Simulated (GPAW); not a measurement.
# H-GeGe-H chair monolayer: simulated STM images

Aim: Tersoff-Hamann images of H-GeGe-H chair monolayer at several biases.

Method: GPAW, PAW setups; layer in a repeated cell with vacuum, relaxation of atoms and in-plane cell, in the first sound run; inputs show where later runs differ, in GPAW 26.7.0.

**1. Set-up**

The cell holds 4 atoms: 2 H and 2 Ge. Its edges and angles: a = 3.960 Å, b = 3.960 Å, c = 17.820 Å, α = 90.0°, β = 90.0°, γ = 120.0°. Vacuum lies along c.

**2. Relaxing the atoms**

Forces are removed first; all later runs use this geometry.

run.py reads:

```python
import json
import numpy as np
from ase import Atoms
from ase.filters import FrechetCellFilter
from ase.optimize import BFGS
from gpaw import GPAW, PW

slab = Atoms(
    ['H', 'Ge', 'Ge', 'H'],
    positions=[
        [1.98000, 1.14315, 7.00000],
        [1.98000, 1.14315, 8.51000],
        [-0.00000, 2.28631, 9.31000],
        [-0.00000, 2.28631, 10.82000]],
    cell=[[3.96, 0.0, 0.0], [-1.98, 3.42946, 0.0], [0.0, 0.0, 17.82]],
    pbc=[True, True, True])

slab.calc = GPAW(mode=PW(600), xc='PBE', kpts={'size': (9, 9, 1), 'gamma': True},
                 occupations={'name': 'fermi-dirac', 'width': 0.05}, nbands='200%',
                 convergence={'density': 1e-05}, maxiter=200,
                 symmetry={'tolerance': 1e-3}, txt='slab.txt')
result = {}
# The in-plane cell is free; stress needs a cell that repeats along all three vectors
path = []
opt = BFGS(FrechetCellFilter(slab, mask=[1, 1, 0, 0, 0, 1]), maxstep=0.2)
opt.attach(lambda: path.append((slab.get_potential_energy(), slab.positions.tolist(), slab.get_forces().tolist())))
result['relaxed'] = bool(opt.run(fmax=0.02, steps=45))
result['path'] = path
result['cell'] = slab.cell.tolist()
print('in-plane lattice', slab.cell.cellpar().round(4)[[0, 1, 5]])
energy = slab.get_potential_energy()
fermi = slab.calc.get_fermi_level()
v = slab.calc.get_electrostatic_potential().mean((0, 1)) - fermi
n = slab.calc.get_pseudo_density().mean((0, 1))
L = slab.cell[2, 2]
z = np.arange(len(v)) * L / len(v)
low, high = slab.positions[:, 2].min(), slab.positions[:, 2].max()
below, above = np.interp([low - 4.8, high + 4.8], z, v)
slopes = [np.interp(x, z, np.gradient(v, z)) for x in (low - 4.8, high + 4.8)]
eps = np.array([[slab.calc.get_eigenvalues(k, s) for k in range(len(slab.calc.get_ibz_k_points()))]
                for s in range(slab.calc.get_number_of_spins())]) - fermi
top, bottom = eps[eps < 0].max(), eps[eps > 0].min()
dipole = slab.get_dipole_moment()[2]
print(f'energy {energy:.4f} eV, Fermi level {fermi:.4f} eV, dipole {dipole:.5f} e A')
print(f'potential 4.8 A off the faces, from the Fermi level: lower {below:.4f} eV, upper {above:.4f} eV')
print(f'slope of the potential there: lower {slopes[0]:.5f}, upper {slopes[1]:.5f} eV/A')
print(f'nearest levels on the mesh: {top:.4f} and {bottom:.4f} eV')
print('magnetic moment', round(slab.get_magnetic_moment(), 3))
result.update(energy=energy, fermi=fermi, dipole=dipole, below=below, above=above, slopes=slopes, edges=[top, bottom],
              z=z.tolist(), v=v.tolist(), n=n.tolist(), positions=slab.positions.tolist(),
              forces=slab.get_forces(apply_constraint=False).tolist(), moments=slab.get_magnetic_moments().tolist())
json.dump(result, open('result.json', 'w'))
```

Started as:

```bash
$ OMP_NUM_THREADS=1 OPENBLAS_NUM_THREADS=1 python run.py
```

Output:

```text
Step          Energy          fmax
BFGS:    0      -15.261288        0.947339
BFGS:    1      -15.298016        0.411066
BFGS:    2      -15.313950        0.374501
BFGS:    3      -15.321207        0.335329
BFGS:    4      -15.334021        0.302274
BFGS:    5      -15.342181        0.245438
BFGS:    6      -15.345929        0.157445
BFGS:    7      -15.346938        0.088845
BFGS:    8      -15.347762        0.133595
BFGS:    9      -15.349064        0.145706
BFGS:   10      -15.350119        0.091644
BFGS:   11      -15.350512        0.023751
BFGS:   12      -15.350554        0.003479
in-plane lattice [  4.0748   4.0748 120.    ]
energy -15.3506 eV, Fermi level -2.4953 eV, dipole 0.00111 e A
potential 4.8 A off the faces, from the Fermi level: lower 4.4407 eV, upper 4.4407 eV
slope of the potential there: lower -0.00026, upper 0.00026 eV/A
nearest levels on the mesh: -0.5293 and 0.4938 eV
magnetic moment 0.0
```

It took 2.8 min on 1 thread of Arm Neoverse V2, shared host; peak memory 0.32 GiB.

This step gave:

- dipole along the normal: 0.001107 e·Å
- levels nearest the Fermi level on the mesh: -0.5293, 0.4938 eV from the Fermi level

Table of electrostatic potential energy of an electron (without an applied field's), less the Fermi level, planar mean by z:

```csv
z (Å),"electrostatic potential energy of an electron (without an applied field's), less the Fermi level, planar mean (eV)"
0,4.44
1,4.44
2,4.44
3,4.44
4,4.44
5,4.43
6,4.30
7,2.35
8,-2.86
9,-13.3
10,-0.334
11,2.81
12,4.36
13,4.44
14,4.44
15,4.44
16,4.44
17,4.44
```

The pseudo valence density, planar mean oscillates, so the rows of the table below give means over windows of 0.5 Å about each position, cut where the curve ends. Its maxima inside the range that stand out by 2 % of the span (Å: e/Å³): 8.15: 0.209, 8.99: 0.321, 9.67: 0.209. Its minima: 8.49: 0.121, 9.33: 0.121.

Table of pseudo valence density, planar mean by z; means over each step:

z (Å), pseudo valence density, planar mean (e/Å³) and a bar:
```
      4.0      0.000 
      4.5      0.000 
      5.0      0.000 
      5.5      0.002 
      6.0      0.008 #
      6.5      0.035 ####
      7.0      0.089 ##########
      7.5      0.113 #############
      8.0      0.179 #####################
      8.5      0.176 ####################
      9.0      0.262 ##############################
      9.5      0.169 ###################
     10.0      0.155 ##################
     10.5      0.103 ############
     11.0      0.071 ########
     11.5      0.021 ##
     12.0      0.005 #
     12.5      0.001 
     13.0      0.000 
     13.5      0.000 
     14.0      0.000
```

The relaxation lowered the energy of the cell by 0.0893 eV (energies extrapolated to zero smearing; the optimiser's log prints free energies). The largest force left on a free atom is 0.0035 eV/Å.

**3. The slab's potential**

With the geometry fixed, the planar mean of the potential gives the vacuum level on each side.

This step: GPAW, PAW setups; slab in vacuum (GPAW 26.7.0).

The cell differs from the one that the last finished run ended in (c 17.820 → 17.862 Å).

run.py reads:

```python
import json
import numpy as np
from ase import Atoms
from ase.dft.stm import STM
from gpaw import GPAW, PW

slab = Atoms(
    ['H', 'Ge', 'Ge', 'H'],
    positions=[
        [2.03738, 1.17628, 7.00000],
        [2.03738, 1.17628, 8.56375],
        [0.00000, 2.35256, 9.29787],
        [0.00000, 2.35256, 10.86161]],
    cell=[[4.07475, -0.0, 0.0], [-2.03738, 3.52884, 0.0], [0.0, 0.0, 17.8616]],
    pbc=[True, True, False])

slab.calc = GPAW(mode=PW(500), xc='PBE', kpts={'size': (9, 9, 1), 'gamma': True},
                 occupations={'name': 'fermi-dirac', 'width': 0.05}, nbands='200%',
                 convergence={'density': 1e-05}, maxiter=200,
                 poissonsolver={'dipolelayer': 'xy'},
                 symmetry={'tolerance': 1e-3}, txt='slab.txt')
result = {}
energy = slab.get_potential_energy()
fermi = slab.calc.get_fermi_level()
v = slab.calc.get_electrostatic_potential().mean((0, 1)) - fermi
n = slab.calc.get_pseudo_density().mean((0, 1))
L = slab.cell[2, 2]
z = np.arange(len(v)) * L / len(v)
low, high = slab.positions[:, 2].min(), slab.positions[:, 2].max()
below, above = np.interp([low - 4.8, high + 4.8], z, v)
slopes = [np.interp(x, z, np.gradient(v, z)) for x in (low - 4.8, high + 4.8)]
eps = np.array([[slab.calc.get_eigenvalues(k, s) for k in range(len(slab.calc.get_ibz_k_points()))]
                for s in range(slab.calc.get_number_of_spins())]) - fermi
top, bottom = eps[eps < 0].max(), eps[eps > 0].min()
dipole = slab.get_dipole_moment()[2]
print(f'energy {energy:.4f} eV, Fermi level {fermi:.4f} eV, dipole {dipole:.5f} e A')
print(f'potential 4.8 A off the faces, from the Fermi level: lower {below:.4f} eV, upper {above:.4f} eV')
print(f'slope of the potential there: lower {slopes[0]:.5f}, upper {slopes[1]:.5f} eV/A')
print(f'nearest levels on the mesh: {top:.4f} and {bottom:.4f} eV')
print('magnetic moment', round(slab.get_magnetic_moment(), 3))
result.update(energy=energy, fermi=fermi, dipole=dipole, below=below, above=above, slopes=slopes, edges=[top, bottom],
              z=z.tolist(), v=v.tolist(), n=n.tolist(), positions=slab.positions.tolist(),
              forces=slab.get_forces(apply_constraint=False).tolist(), moments=slab.get_magnetic_moments().tolist())

# Images need the states of the whole zone, up to time reversal
slab.calc = slab.calc.fixed_density(symmetry={'point_group': False}, txt='states.txt', nbands='320%',
                                    convergence={'bands': 'CBM+2.3'})
stm = STM(slab)
result['stm'] = []
for bias in [-1.5, 2.0]:
    height = high + 3.0
    current = stm.get_averaged_current(bias, height)
    x, y, h = stm.scan(bias, current)
    i, f = divmod(height / L * stm.ldos.shape[2], 1)
    I = abs((1 - f) * stm.ldos[:, :, int(i)] + f * stm.ldos[:, :, int(i) + 1])
    print(f'bias {bias} V: mean current at 3.0 A {current:.4e}, corrugation {np.ptp(h):.4f} A')
    result['stm'].append(dict(bias=bias, current=current, h=(h - high).tolist(), I=I.tolist()))
json.dump(result, open('result.json', 'w'))
```

Output:

```text
energy -15.3379 eV, Fermi level -2.4989 eV, dipole 0.00125 e A
potential 4.8 A off the faces, from the Fermi level: lower 4.4407 eV, upper 4.4389 eV
slope of the potential there: lower -0.00027, upper 0.00027 eV/A
nearest levels on the mesh: -0.5296 and 0.4941 eV
magnetic moment 0.0
bias -1.5 V: mean current at 3.0 A 3.7061e-08, corrugation 0.2558 A
bias 2.0 V: mean current at 3.0 A 9.3756e-06, corrugation 0.1801 A
```

Elapsed: 65 s, on 1 thread; peak memory 0.37 GiB.

This step gave:

```
dipole along the normal                    : 0.001249 e·Å
levels nearest the Fermi level on the mesh : -0.5296, 0.4941 eV from the Fermi level
upper work function                        : 4.439 eV
lower work function                        : 4.441 eV
corrugation -1.5                           : 0.2558 Å
corrugation 2                              : 0.1801 Å
upper ionisation energy                    : 4.968 eV
```

Table of electrostatic potential energy of an electron (without an applied field's), less the Fermi level, planar mean by z:

```csv
z (Å),"electrostatic potential energy of an electron (without an applied field's), less the Fermi level, planar mean (eV)"
0,4.44
1,4.44
2,4.44
3,4.44
4,4.44
5,4.43
6,4.31
7,2.37
8,-2.50
9,-13.3
10,-0.596
11,2.73
12,4.35
13,4.43
14,4.44
15,4.44
16,4.44
17,4.44
```

Pseudo valence density, planar mean against z:

```csv
z (Å),"pseudo valence density, planar mean (e/Å³)"
0.00,-1.9e-6
0.56,1.9e-6
0.93,1.8e-6
1.49,-1.5e-6
1.86,-1.2e-6
2.42,1.0e-6
2.79,9.3e-7
3.35,2.1e-6
3.91,1.0e-5
4.28,3.4e-5
4.84,1.9e-4
5.21,6.1e-4
5.77,0.00333
6.14,0.0104
6.70,0.0518
7.26,0.101
7.63,0.116
8.19,0.207
8.56,0.129
9.12,0.250
9.49,0.152
10.05,0.146
10.42,0.104
10.98,0.0792
11.54,0.0182
11.91,0.00589
12.47,0.00106
12.84,3.4e-4
13.40,6.3e-5
13.77,2.1e-5
14.33,3.4e-6
14.88,3.5e-7
15.26,-4.6e-7
15.81,1.2e-6
16.19,1.4e-6
16.75,-1.7e-6
17.12,-1.8e-6
17.68,1.9e-6
```

Tip height over the top atom over a1 and a2. Sample bias -1.5 V, constant current at the mean current 3.0 Å over the top atom.

Ten even steps from '_' (2.80 Å) to '@' (3.05 Å):
```
%%%%@@%%%%%%%%%%%%%%%%%%%%%%%%%%%%%%%%%%%%@@%%%%
%%@@@@%%%%@@@@@@@@@@@@@@@@@@@@@@@@@@%%%%@@@@%%%%
%%%%%%@@@@@@@@@@@@@@@@@@@@@@@@@@@@@@@@%%%%%%%%%%
%%%%%%@@@@@@@@@@@@@@@@@@@@@@@@@@@@@@%%%%%%%%%%%%
%%%%@@@@@@@@@@@@@@@@@@@@@@@@@@@@@@@@%%%%%%%%%%%%
%%%%@@@@@@@@@@@@@@@@@@@@@@@@@@@@@@%%%%%%######%%
%%%%@@@@@@@@@@@@@@@@@@@@@@@@@@@@%%%%%%##****##%%
%%%%@@@@@@@@@@@@@@@@@@@@@@@@@@%%%%####******####
##%%@@@@@@@@@@@@@@@@@@@@@@@@%%####************##
##%%@@@@@@@@@@@@@@@@@@@@@@%%####**++++==++++**##
%%%%@@@@@@@@@@@@@@@@@@@@%%%%##**====----====**##
%%%%@@@@@@@@@@@@@@@@@@%%%%##**==----------==**##
%%%%@@@@@@@@@@@@@@@@%%%%##**==--::::::::--==**##
##%%@@@@@@@@@@@@@@%%####**==--::......::--==**##
##%%@@@@@@@@@@@@%%####**==--::..____..::--==**##
%%%%@@@@@@@@@@%%%%##**==--::..______..::--==**##
%%%%@@@@@@@@%%%%##**++==--::..____..::--==++**##
%%%%%%@@%%%%%%%%##**++----::......::----++**##%%
%%%%%%%%%%%%%%##****==----::::::::----==****##%%
%%%%@@%%%%%%##******++==----------==++******##%%
%%@@@@%%%%%%##******++============++******##%%%%
%%%%%%%%%%%%######******************######%%%%%%
%%%%%%%%%%%%%%%%####################%%%%%%%%%%%%
%%%%%%%%%%%%%%%%%%####%%%%%%####%%%%%%%%%%%%%%%%
```
Columns: a1 from 0 to 0.958; rows upwards: a2 from 0 to 0.958.

Local density of states summed over the bias window over a1 and a2. Sample bias -1.5 V, constant height 3.0 Å over the top atom.

Ten even steps from '_' (2.27 × 1e-8 arbitrary) to '@' (4.31 × 1e-8 arbitrary):
```
##%%%%%%######%%%%%%##%%%%##%%%%%%######%%%%%%##
##%%%%%%%%%%%%@@@@%%%%%%%%%%@@@@%%%%%%%%%%%%####
%%%%%%%%@@@@@@@@@@@@@@@@@@@@@@@@@@@@%%%%%%%%####
####%%@@@@@@@@@@@@@@@@@@@@@@@@@@@@@@%%##########
####%%@@@@@@@@@@@@@@@@@@@@@@@@@@@@%%############
####%%@@@@@@@@@@@@@@@@@@@@@@@@@@%%######******##
##%%@@@@@@@@@@@@@@@@@@@@@@@@@@@@%%####**++++**##
##%%@@@@@@@@@@@@@@@@@@@@@@@@@@%%##****++++++****
##%%%%@@@@@@@@@@@@@@@@@@@@%%%%##**++++++++++++**
##%%%%@@@@@@@@@@@@@@@@@@%%####**++==========++**
##%%%%@@@@@@@@@@@@@@@@%%%%##**++==--------==++**
##%%%%@@@@@@@@@@@@@@%%%%##**++----::::::----++**
##%%%%@@@@@@@@@@@@%%####**++--::::::::::::--++**
##%%@@@@@@@@@@@@@@%%##**++--::::......::::--++**
##%%@@@@@@@@@@@@%%##**++--::::..____..::::--++**
##%%%%@@@@@@%%%%##**++==--::..______..::--==++**
####%%@@@@%%####**++==--::::..____..::::--==++**
####%%%%%%######**++==--::::......::::--==++**##
####%%%%######**++++==--::::::::::::--==++++**##
##%%%%%%####**++++++==----::::::----==++++++**##
%%%%%%%%####**++++++====--------====++++++**####
##%%########******++++++++++++++++++******######
################********************############
######%%##################################%%####
```
Columns: a1 from 0 to 0.958; rows upwards: a2 from 0 to 0.958.

Tip height over the top atom over a1 and a2. Sample bias 2 V, constant current at the mean current 3.0 Å over the top atom.

Ten even steps from '0' (2.90 Å) to '9' (3.08 Å):
```
555566666666666666665555
555666677777777766665555
556667778888887776665555
566677888898888776665555
566778899999988776655555
566788999999988766554445
567789999999987765544445
567889999999887655444445
567889999998876544333344
567899999998765443222344
567889999887654322222234
567889998876543221112234
567888888765432110011234
567788877654321000001234
567777776543210000001234
566777665442210000012244
566666655432100000012345
566666554322100000122345
566665544322110011223445
555555444322211122234445
555555444332222223344455
555555444443333344444555
555555555444444445555555
555555555555555555555555
```
Columns: a1 from 0 to 0.958; rows upwards: a2 from 0 to 0.958.

Local density of states summed over the bias window over a1 and a2. Sample bias 2 V, constant height 3.0 Å over the top atom.

Ten even steps from '_' (0.79 × 1e-5 arbitrary) to '@' (1.09 × 1e-5 arbitrary):
```
========++++++++++++++++++++++++++++++++========
======++++++++******************++++++++========
====++++++****################****++++++========
==++++++**######%%%%%%%%%%######**++++++========
==++++**####%%%%@@@@@@@@%%%%####**++++==========
==++++**##%%%%@@@@@@@@@@%%%%##**++++======--====
==++**####%%@@@@@@@@@@@@%%####**++====--------==
==++**##%%@@@@@@@@@@@@@@%%##**++====----------==
==++**##%%@@@@@@@@@@@@%%##**++====--::::::::--==
==++**##%%@@@@@@@@@@%%##**++==----::::::::::----
==++**##%%@@@@@@@@%%##**++==--::::........::::--
==++**##%%%%%%%%%%##**++==--::::....__....::::--
==++**####%%%%####**++==--::::..________..::::--
==++**##########**++==--::::..__________..::::--
==++****####****++==--::::..____________..::::--
==++++******++++====--::..______________..::--==
==++++++++++++====--::....____________....::--==
==++++++++++====--::::..______________..::::--==
==++++++++====----::::....________....::::----==
==============----::::..............::::----====
============------::::::::::::::::::::------====
==============--------::::::::::--------========
====================------------================
================================================
```
Columns: a1 from 0 to 0.958; rows upwards: a2 from 0 to 0.958.

The layer is gapped, so the Fermi level lies somewhere inside the gap, set by smearing and numerics, and these work functions are no property of the material; the band edges below the vacuum level are. The potential is flat to 2.7e-4 eV/Å where it is read, so the vacuum is wide enough.

**4. Summary of results**

```yaml
work_function_both_faces_fermi_level_placed_in_the_gap_by_the_smearing: 4.44 eV
ionisation_energy_from_the_upper_face_highest_filled_level_on_the_mesh: 4.97 eV
electron_affinity_from_the_upper_face_lowest_empty_kohn_sham_level_on_the_mesh: 3.94 eV
dipole_along_the_normal: 0.0012 e Å, near the numerical noise
corrugation_at_minus_1p5_v: 0.256 Å
corrugation_at_2_v: 0.180 Å
```

What this shows: The corrugation at constant current is largest at -1.5 V, where the tip height varies by 0.26 Å over the cell. Negative sample bias images filled states, positive bias empty ones. The levels nearest the Fermi level on the mesh lie 1.02 eV apart, so the slab is gapped there: the smearing puts the Fermi level inside the gap, and from either face the ionisation energy is the work function plus 0.53 eV. Both are Kohn-Sham levels on the mesh, and semilocal gaps are too small, so the affinity tends to come out too large and the ionisation energy too small. The images are of Tersoff-Hamann type: an s-wave tip, no tip-sample forces, heights closer than in a microscope. Biases count from a Fermi level whose place in the gap is arbitrary, so only their reach past the band edges has a meaning. The small printed dipole stands for a step of -16 meV from the lower to the upper face, and the probes find -1.8 meV; values this small are near the numerical noise of both. The layer's cell and atoms come from the relaxation; spin-orbit coupling and temperature are left out.

[Logs are printed without paths, hosts, clocks, repeated set-up lines and the standing remarks that a program may print on its own settings, such as how far it seeks lower states.]

[Hosts, paths, dates, database ids (printed as entryN), source tags and the programs' standing remarks are cut or masked in the printed files.]
